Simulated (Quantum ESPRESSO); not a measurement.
# 1T-SnSSe, 1 layer, stepped through biaxial strain, part 2 of 7

Wanted: a table for 1T-SnSSe, 1 layer against biaxial strain, and what can be fitted to it.

Quantum ESPRESSO 7.5; plane-wave DFT, PBE, GBRV ultrasoft pseudopotentials.

So far. Step 2 (Relaxing cell and ions of the reference):  The last row is no step: it is a fresh SCF in the final cell with a new plane-wave basis, +5 meV from the row before.

**3. Relaxing the ions, -4 %**

m0.relax.in reads:

```
&control
  prefix = 'm0.relax'
  outdir = './out'
  pseudo_dir = './pseudo'
  nstep = 40
  forc_conv_thr = 0.0003
  calculation = 'relax'
  tstress = .true.
/
&system
  ibrav = 0
  nat = 3
  ntyp = 3
  ecutwfc = 50
  ecutrho = 250
  occupations = 'smearing'
  smearing = 'fd'
  degauss = 0.002
/
&electrons
  conv_thr = 1e-09
  mixing_beta = 0.4
  electron_maxstep = 120
  mixing_mode = 'plain'
/
&ions
/
ATOMIC_SPECIES
  Se  78.9710  se_pbe_v1.uspp.F.UPF
  Sn  118.7100  sn_pbe_v1.4.uspp.F.UPF
  S   32.0600  s_pbe_v1.4.uspp.F.UPF
CELL_PARAMETERS angstrom
  3.61141231776000 0.00000000000000 0.00000000000000
  -1.80570615840000 3.12757481088000 0.00000000000000
  0.00000000000000 0.00000000000000 17.04787102000000
ATOMIC_POSITIONS crystal
  Se  0.666666666700 0.333333333300 0.410376054200
  Sn  0.000000000000 0.000000000000 0.505617380500
  S   0.333333333300 0.666666666700 0.591603309700
K_POINTS automatic
  12 12 1 0 0 0
```

Launch:

```
> OMP_NUM_THREADS=1 mpirun -n 4 pw.x -nk 4 -in m0.relax.in > m0.relax.out
```

The log of the run:

```text
[banner, memory and clock lines left out]
Program PWSCF v.7.5 starts
[citation notice left out]

[...]
Message from routine setup:
[...]
bravais-lattice index     =            0
     lattice parameter (alat)  =       6.8246  a.u.
     unit-cell volume          =    1299.4259 (a.u.)^3
     number of atoms/cell      =            3
     number of atomic types    =            3
     number of electrons       =        26.00
     number of Kohn-Sham states=           17
     kinetic-energy cutoff     =      50.0000  Ry
     charge density cutoff     =     250.0000  Ry
     scf convergence threshold =      1.0E-09
     mixing beta               =       0.4000
     number of iterations used =            8  plain     mixing
     energy convergence thresh.=      1.0E-04
     force convergence thresh. =      3.0E-04
     Exchange-correlation=  SLA  PW   PBX  PBC
                           (   1   4   3   4   0   0   0)
     nstep                     =           40

[...]
PseudoPot. # 1 for Se read from file:
     ./pseudo/se_pbe_v1.uspp.F.UPF
     Pseudo is Ultrasoft + core correction, Zval =  6.0
     Generated by new atomic code, or converted to UPF format
     Using radial grid of  877 points,  6 beta functions with:
                l(1) =   0
                l(2) =   0
                l(3) =   1
                l(4) =   1
                l(5) =   2
                l(6) =   2
     Q(r) pseudized with  8 coefficients,  rinner =    1.300   1.300   1.300
                                                       1.300   1.300

     PseudoPot. # 2 for Sn read from file:
     ./pseudo/sn_pbe_v1.4.uspp.F.UPF
     Pseudo is Ultrasoft + core correction, Zval = 14.0
     Generated by new atomic code, or converted to UPF format
     Using radial grid of  891 points,  6 beta functions with:
                l(1) =   0
                l(2) =   0
                l(3) =   1
                l(4) =   1
                l(5) =   2
                l(6) =   2
     Q(r) pseudized with  8 coefficients,  rinner =    1.350   1.350   1.350
                                                       1.350   1.350

     PseudoPot. # 3 for S  read from file:
     ./pseudo/s_pbe_v1.4.uspp.F.UPF
     Pseudo is Ultrasoft + core correction, Zval =  6.0
     Generated by new atomic code, or converted to UPF format
     Using radial grid of  907 points,  6 beta functions with:
                l(1) =   0
                l(2) =   0
                l(3) =   1
                l(4) =   1
                l(5) =   2
                l(6) =   2
     Q(r) pseudized with  8 coefficients,  rinner =    1.300   1.300   1.300
                                                       1.300   1.300

     atomic species   valence    mass     pseudopotential
     Se                6.00    78.97100     Se( 1.00)
     Sn               14.00   118.71000     Sn( 1.00)
     S                 6.00    32.06000     S ( 1.00)

      6 Sym. Ops. (no inversion) found

[...]
number of k points=    19  Fermi-Dirac smearing, width (Ry)=  0.0020
[...]
Dense  grid:    86671 G-vectors     FFT dimensions: (  36,  36, 180)

     Smooth grid:    62161 G-vectors     FFT dimensions: (  32,  32, 150)

     Check: negative core charge=   -0.000001

     Initial potential from superposition of free atoms

     starting charge      24.9998, renormalised to      26.0000

     negative rho (up, down):  1.447E-04 0.000E+00
     Starting wfcs are   17 randomized atomic wfcs

     per-process dynamical memory:    70.9 Mb

     Self-consistent Calculation

     iteration #  1     ecut=    50.00 Ry     beta= 0.40
     Davidson diagonalization with overlap
     ethr =  1.00E-02,  avg # of iterations =  3.0

     negative rho (up, down):  6.920E-05 0.000E+00

     total energy              =    -226.92255092 Ry
     estimated scf accuracy    <       0.47958779 Ry

     iteration #  2     ecut=    50.00 Ry     beta= 0.40
[...]
negative rho (up, down):  1.157E-04 0.000E+00

[...]
total energy              =    -226.99266077 Ry
     estimated scf accuracy    <       0.07586345 Ry

     iteration #  3     ecut=    50.00 Ry     beta= 0.40
[...]
negative rho (up, down):  1.555E-04 0.000E+00

[...]
total energy              =    -227.00281304 Ry
     estimated scf accuracy    <       0.01935263 Ry

     iteration #  4     ecut=    50.00 Ry     beta= 0.40
[...]
negative rho (up, down):  1.794E-04 0.000E+00

[...]
total energy              =    -227.00571871 Ry
     estimated scf accuracy    <       0.01828680 Ry

     iteration #  5     ecut=    50.00 Ry     beta= 0.40
[...]
negative rho (up, down):  2.149E-04 0.000E+00

[...]
total energy              =    -227.00770948 Ry
     estimated scf accuracy    <       0.00116087 Ry

     iteration #  6     ecut=    50.00 Ry     beta= 0.40
[...]
negative rho (up, down):  2.239E-04 0.000E+00

[...]
total energy              =    -227.00782116 Ry
     estimated scf accuracy    <       0.00017897 Ry

[...]
iteration # 10     ecut=    50.00 Ry     beta= 0.40
[...]
negative rho (up, down):  2.321E-04 0.000E+00

[...]
total energy              =    -227.00788184 Ry
     estimated scf accuracy    <       0.00000011 Ry

     iteration # 11     ecut=    50.00 Ry     beta= 0.40
[...]
negative rho (up, down):  2.325E-04 0.000E+00

[...]
total energy              =    -227.00788194 Ry
     estimated scf accuracy    <       0.00000006 Ry

     iteration # 12     ecut=    50.00 Ry     beta= 0.40
[...]
negative rho (up, down):  2.328E-04 0.000E+00

[...]
total energy              =    -227.00788194 Ry
     estimated scf accuracy    <          7.5E-09 Ry

     iteration # 13     ecut=    50.00 Ry     beta= 0.40
[...]
negative rho (up, down):  2.332E-04 0.000E+00

[...]
End of self-consistent calculation

          k = 0.0000 0.0000 0.0000 (  7795 PWs)   bands (ev):

   -22.4960 -22.4960 -22.4369 -22.4122 -22.4122 -15.4451 -13.7587  -6.9984
    -2.7982  -2.0970  -2.0970  -1.0104  -1.0104   0.9985   2.4667   3.9358
     3.9358

          k = 0.0000 0.0962 0.0000 (  7815 PWs)   bands (ev):

   -22.5002 -22.4910 -22.4333 -22.4163 -22.4126 -15.3634 -13.6937  -6.9920
    -2.7691  -2.6305  -2.2590  -1.5454  -1.0460   1.3448   2.9272   3.6830
     4.1217

[...]
the Fermi energy is    -0.5959 ev

!    total energy              =    -227.00788195 Ry
     estimated scf accuracy    <          1.9E-10 Ry
     smearing contrib. (-TS)   =      -0.00000000 Ry
     internal energy E=F+TS    =    -227.00788194 Ry

     The total energy is F=E-TS. E is the sum of the following terms:
     one-electron contribution =    -708.88532195 Ry
     hartree contribution      =     361.91964452 Ry
     xc contribution           =     -81.32716314 Ry
     ewald contribution        =     201.28495863 Ry

     convergence has been achieved in  13 iterations

     negative rho (up, down):  2.332E-04 0.000E+00

     Forces acting on atoms (cartesian axes, Ry/au):

     atom    1 type  1   force =     0.00000000    0.00000000   -0.02268738
     atom    2 type  2   force =     0.00000000   -0.00000000    0.00036267
     atom    3 type  3   force =     0.00000000   -0.00000000    0.02232470

     Total force =     0.031831     Total SCF correction =     0.000032

     Computing stress (Cartesian axis) and pressure

     negative rho (up, down):  2.332E-04 0.000E+00
          total   stress  (Ry/bohr**3)                   (kbar)     P=       23.66
   0.00020197  -0.00000000   0.00000000           29.71       -0.00        0.00
  -0.00000000   0.00020197   0.00000000           -0.00       29.71        0.00
   0.00000000  -0.00000000   0.00007849            0.00       -0.00       11.55

     BFGS Geometry Optimization
     Energy error            =      1.0E-03 Ry
     Gradient error          =      2.3E-02 Ry/Bohr

     number of scf cycles    =   1
     number of bfgs steps    =   0

     energy             new  =    -227.0078819452 Ry

     new trust radius        =       0.0226873769 bohr
     new conv_thr            =       0.0000000010 Ry

ATOMIC_POSITIONS (crystal)
Se               0.6666666667        0.3333333333        0.4096718230
Sn              -0.0000000000       -0.0000000000        0.5056286381
S                0.3333333333        0.6666666667        0.5922962833

[...]
NEW-OLD atomic charge density approx. for the potential

     Check: negative core charge=   -0.000001

     negative rho (up, down):  2.331E-04 0.000E+00

     per-process dynamical memory:    77.4 Mb

[...]
!    total energy              =    -227.00876813 Ry
[...]
Total force =     0.023879     Total SCF correction =     0.000005
[...]
number of bfgs steps    =   1
[...]
energy             new  =    -227.0087681267 Ry
[...]
new trust radius        =       0.0249561146 bohr
[...]
!    total energy              =    -227.00945754 Ry
[...]
Total force =     0.015262     Total SCF correction =     0.000004
[...]
number of bfgs steps    =   2
[...]
energy             new  =    -227.0094575415 Ry
[...]
new trust radius        =       0.0374341719 bohr
[...]
!    total energy              =    -227.00993069 Ry
[...]
Total force =     0.002720     Total SCF correction =     0.000026
[...]
number of bfgs steps    =   3
[...]
energy             new  =    -227.0099306880 Ry
[...]
new trust radius        =       0.0081316566 bohr
[...]
Self-consistent Calculation

     iteration #  1     ecut=    50.00 Ry     beta= 0.40
     Davidson diagonalization with overlap
     ethr =  1.00E-06,  avg # of iterations =  3.5

     Threshold (ethr) on eigenvalues was too large:
     Diagonalizing with lowered threshold

     Davidson diagonalization with overlap
     ethr =  1.16E-08,  avg # of iterations =  6.4

     negative rho (up, down):  2.329E-04 0.000E+00

     total energy              =    -227.00994630 Ry
     estimated scf accuracy    <       0.00000295 Ry

[...]
iteration #  8     ecut=    50.00 Ry     beta= 0.40
[...]
negative rho (up, down):  2.333E-04 0.000E+00

[...]
End of self-consistent calculation

          k = 0.0000 0.0000 0.0000 (  7795 PWs)   bands (ev):

   -22.4553 -22.4553 -22.3952 -22.3717 -22.3717 -15.2278 -13.6917  -7.1181
    -2.8899  -1.9402  -1.9402  -0.8735  -0.8735   0.9309   2.5859   4.0232
     4.0232

          k = 0.0000 0.0962 0.0000 (  7815 PWs)   bands (ev):

   -22.4587 -22.4502 -22.3918 -22.3761 -22.3725 -15.1474 -13.6280  -7.1053
    -2.8481  -2.4727  -2.0895  -1.4190  -0.9218   1.2653   3.0329   3.7280
     4.1904

[...]
the Fermi energy is    -0.5630 ev

!    total energy              =    -227.00994659 Ry
     estimated scf accuracy    <          8.9E-12 Ry
     smearing contrib. (-TS)   =      -0.00000002 Ry
     internal energy E=F+TS    =    -227.00994657 Ry

     The total energy is F=E-TS. E is the sum of the following terms:
     one-electron contribution =    -699.59337555 Ry
     hartree contribution      =     357.30716908 Ry
     xc contribution           =     -81.27125454 Ry
     ewald contribution        =     196.54751444 Ry

     convergence has been achieved in   8 iterations

     negative rho (up, down):  2.333E-04 0.000E+00

     Forces acting on atoms (cartesian axes, Ry/au):

     atom    1 type  1   force =     0.00000000   -0.00000000   -0.00004370
     atom    2 type  2   force =     0.00000000    0.00000000    0.00000476
     atom    3 type  3   force =     0.00000000    0.00000000    0.00003894

     Total force =     0.000059     Total SCF correction =     0.000007
     SCF correction compared to forces is large: reduce conv_thr to get better values

     Computing stress (Cartesian axis) and pressure

     negative rho (up, down):  2.333E-04 0.000E+00
          total   stress  (Ry/bohr**3)                   (kbar)     P=       14.69
   0.00016103  -0.00000000   0.00000000           23.69       -0.00        0.00
  -0.00000000   0.00016103   0.00000000           -0.00       23.69        0.00
   0.00000000   0.00000000  -0.00002242            0.00        0.00       -3.30

     Energy error            =      1.6E-05 Ry
     Gradient error          =      4.4E-05 Ry/Bohr

     bfgs converged in   5 scf cycles and   4 bfgs steps
     (criteria: energy <  1.0E-04 Ry, force <  3.0E-04 Ry/Bohr)

     End of BFGS Geometry Optimization

     Final energy             =    -227.0099465926 Ry

     File ./out/m0.relax.bfgs deleted, as requested
Begin final coordinates

ATOMIC_POSITIONS (crystal)
Se               0.6666666667        0.3333333333        0.4074885944
Sn              -0.0000000000       -0.0000000000        0.5056245068
S                0.3333333333        0.6666666667        0.5944836432
End final coordinates

[...]
```

Elapsed: 99 s, on 4 MPI ranks of Arm Neoverse V1, shared host; peak memory 0.66 GiB.

Relaxation path:

| step | energy less that of the first step (eV) | largest force (eV/Å) |
| --- | --- | --- |
| 1 | 0.0000 | 0.5833 |
| 2 | -0.0121 | 0.4346 |
| 3 | -0.0214 | 0.2783 |
| 4 | -0.0279 | 0.0499 |
| 5 | -0.0281 | 0.0011 |

The atoms that moved most (Å):

| atom | dx | dy | dz | length |
| --- | --- | --- | --- | --- |
| Se1 | 0.000 | 0.000 | -0.049 | 0.049 |
| S3 | 0.000 | 0.000 | 0.049 | 0.049 |

The relaxed structure:

```
CELL_PARAMETERS angstrom
3.61141 0.00000 0.00000
-1.80571 3.12757 0.00000
0.00000 0.00000 17.04787
ATOMIC_POSITIONS crystal
Se 0.66667 0.33333 0.40749
Sn 0.00000 0.00000 0.50562
S 0.33333 0.66667 0.59448
```

The relaxation lowers the energy by 9 meV an atom.

Numbers from this step:

| Item | Value |
| --- | --- |
| free energy | -3088.6277 eV |
| Fermi energy | -0.563 eV |

(Continued in part 3 of 7.)

[Logs are printed without paths, hosts, clocks, repeated set-up lines and the standing remarks that a program may print on its own settings, such as how far it seeks lower states.]

[Hosts, paths, dates, database ids (printed as entryN), source tags and the programs' standing remarks are cut or masked in the printed files.]

[Maps of the electrostatic potential energy from the unnamed code leave out the sawtooth potential of an applied field or a dipole correction, so their vacuum need not be flat; planar profiles and work functions include it.]
